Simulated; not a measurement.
Records of electronic-structure calculations.

RbLi2V, from a guessed structure to a relaxed one. The structure is hexagonal, space group P6_3/mmc (No. 194). The conventional cell has a = 5.692 Å, b = 5.692 Å, c = 8.613 Å, α = 90.00°, β = 90.00°, γ = 120.00°. Nearest to Rb lie 3 V at 3.29 Å and 6 Li at 3.60 Å. Nearest to V lie 2 Li at 2.83 Å and 3 Rb at 3.29 Å. Nearest to Li lie 4 V at 2.83 to 3.60 Å and 4 Li at 2.95 to 3.55 Å and 3 Rb at 3.60 Å. Farther neighbours are not listed. The calculation used DFT, PBEsol, plane-wave PAW, files of the set soft_1, scalar-relativistic, ferromagnetic start, cell and ions relaxed at zero pressure; PAW set soft_1 (and 1 further level or step), with cutoff 420 eV, 6×6×3 k-mesh, Fermi-Dirac occupations, smearing width 0.05 eV, collinear spin, PAW set soft 1, starting moments 0 0 2 2 0 0 0 0 μB in one of its runs. The space group, relaxed is P6_3/mmc. The conventional cell is a = 5.692, b = 5.692, c = 8.613 Å; α = 90.0°, β = 90.0°, γ = 120.0° and the volume per atom is 30.21 Å³ (guess 28.60). The total moment is 9.40 μB in the cell of 8 atoms. It took 2 runs, 36 s in all on 4 threads of AMD EPYC 7B13 (Zen 3), shared host (the runs of this entry). RbLi2V relaxes to P6_3/mmc with a = 5.692, b = 5.692 and c = 8.613 Å. The guessed volume was 5 % too small. In doubt: warnings of the run leave room for a lower electronic state, so energies may not be the lowest and differences between runs may mislead. The run is spin-polarised, with a total moment of 9.40 μB a cell (absolute 9.40). The program's warnings: other magnetic order. Bands cross the Fermi level, so it is a metal or semimetal at this level. The program estimates, without running it, that another magnetic order lies lower than the one relaxed here.

YAl2Fe3: relaxing a made-up structure. It takes space group P6/mmm (No. 191, hexagonal). The conventional cell has a = 5.093 Å, b = 5.093 Å, c = 3.968 Å, α = 90.00°, β = 90.00°, γ = 120.00°. Nearest to Y lie 6 Al at 2.94 Å and 12 Fe at 3.23 Å. Nearest to Fe lie 4 Al at 2.47 Å and 4 Fe at 2.55 Å and 4 Y at 3.23 Å. Nearest to Al lie 6 Fe at 2.47 Å and 3 Y at 2.94 Å and 3 Al at 2.94 Å. Farther neighbours are not listed. The calculation used DFT, PBEsol, plane-wave PAW, files of the set soft_1, scalar-relativistic, ferromagnetic start, cell and ions relaxed at zero pressure; PAW set soft_1 (and 1 further level or step), with cutoff 420 eV, 6×6×7 k-mesh, Fermi-Dirac occupations, smearing width 0.05 eV, collinear spin, PAW set soft 1, starting moments 0 3 3 3 0 0 μB in one of its runs. The space group, relaxed is P6/mmm, the conventional cell is a = 5.093, b = 5.093, c = 3.968 Å; α = 90.0°, β = 90.0°, γ = 120.0° and the volume per atom is 14.86 Å³ (guess 15.92). The total moment is 4.83 μB in the cell of 6 atoms. It took 2 runs, 29 s in all on 4 threads of AMD EPYC 7B13 (Zen 3), shared host (the runs of this entry). YAl2Fe3 relaxes to P6/mmm with a = 5.093, b = 5.093 and c = 3.968 Å. The guessed volume was 7 % too large. The run is spin-polarised, with a total moment of 4.83 μB a cell (absolute 6.27). Bands cross the Fermi level, so it is a metal or semimetal at this level.

```xyz
6
Lattice="5.0928 0.0000 0.0000 -2.5464 4.4105 0.0000 0.0000 0.0000 3.9684" Properties=species:S:1:pos:R:3 pbc="T T T"
Y     0.0000    0.0000    0.0000
Fe   -1.2732    2.2052    1.9842
Fe    1.2732    2.2052    1.9842
Fe    2.5464    0.0000    1.9842
Al    2.5464    1.4702    0.0000
Al    0.0000    2.9403    0.0000
```

[Logs are printed without paths, hosts, clocks, repeated set-up lines and the standing remarks that a program may print on its own settings, such as how far it seeks lower states.]

[Hosts, paths, dates, database ids (printed as entryN), source tags and the programs' standing remarks are cut or masked in the printed files.]
